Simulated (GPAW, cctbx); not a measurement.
# By hand: from a DFT structure factor to an extinction distance in BP

BP, F-43m (no. 216), a = 4.5514 Å, b = 4.5514 Å, c = 4.5514 Å, α = 90.00°, β = 90.00°, γ = 90.00°.

```
atom  mult.    x    y    z
  P1      4  1/4  3/4  3/4
  B1      4    0    0    0
```

The structure was built from the zinc-blende structure type, with a starting volume within about 10 % of a database entry's, and then relaxed; it need not be the stable form.

A DFT run (GPAW, PBE, 550 eV, 7×7×7 k-points, Fermi–Dirac width 0.05 eV) gives the static X-ray structure factor of 020 as 29.104 e for the conventional cell; superposed free atoms give 29.622 e. **Problem.** Find the Fourier component V of the crystal potential and the two-beam extinction distance at 120 kV in both cases.

### 1. Geometry

The cell volume is Ω = 94.28 Å³ and d(020) = 2.2757 Å, so g = 1/d = 0.4394 Å⁻¹.

### 2. The nuclei

Electrons feel nuclei as well as electrons, so the nuclear charges are summed with the same phases.

Phase sums Σ exp(2πi h·x), turned so that the total is real and positive: P +4.000, B -4.000. Then F_Z = 15 × (+4.000) + 5 × (-4.000) = 40.00 e. The electron term has the same sign for this reflection.

### 3. Mott–Bethe

Poisson's equation, term by term, gives V = (e/4πε₀)(F_Z − F)/(πΩg²), with e/4πε₀ = 14.3996 V Å.

The prefactor is 14.3996 × 2.2757²/(π × 94.28) = 0.25177 V per electron. Free atoms: (40.00 − 29.622) × 0.25177 = 2.613 V. Crystal: (40.00 − 29.104) × 0.25177 = 2.743 V. F changes by -1.75 % and V by +5.0 %: the same 0.52 e is measured against F_Z − F = 10.4 e in place of F = 29.6 e.

### 4. Extinction distance

In the two-beam case ξ = 1/(λU) with U = 2γm₀eV/h², that is ξ = 150.41 V Å²/(γλV).

At 120 kV, λ = 0.03349 Å and γ = 1.2348. Free atoms: ξ = 1392 Å. Crystal: ξ = 1326 Å. The thickness fringes go as sin²(πt/ξ), so the two patterns slip by a quarter of a period when t|1/ξ₁ − 1/ξ₀| = 1/4, at t ≈ 697 nm. Thermal motion, absorption and many-beam coupling, left out here, change a real pattern.

### 5. Answer

V(020) is 2.74 V against 2.61 V, and ξ is 1326 against 1392 Å. Limits: static atoms, two beams.

Measured cost of the runs behind these results (BP), on shared hosts:

| program | run | level | atoms | k-mesh | cutoff | hardware | wall time |
| --- | --- | --- | --- | --- | --- | --- | --- |
| GPAW | relaxation | PBE | 2 | 6×6×6 | 670 eV | 4 MPI ranks of Intel Xeon Platinum 8559C (Emerald Rapids) | 5.7 s |
| GPAW | SCF and density | PBE | 2 | 7×7×7 | 550 eV | 4 MPI ranks of Intel Xeon Platinum 8559C (Emerald Rapids) | 3.8 s |
| cctbx | structure factors | – | – | – | – | 1 thread of Intel Xeon Platinum 8559C (Emerald Rapids) | 0.2 s |

Each time is that of one step. Some steps read the files of earlier runs, which need not all be listed here.

[Outputs are excerpts: Python notices, other lines and further rows are left out; steps that failed or that the build refused (PBEsol, TPSS) are not shown.]

[Logs are printed without paths, hosts, clocks, repeated set-up lines and the standing remarks that a program may print on its own settings, such as how far it seeks lower states.]
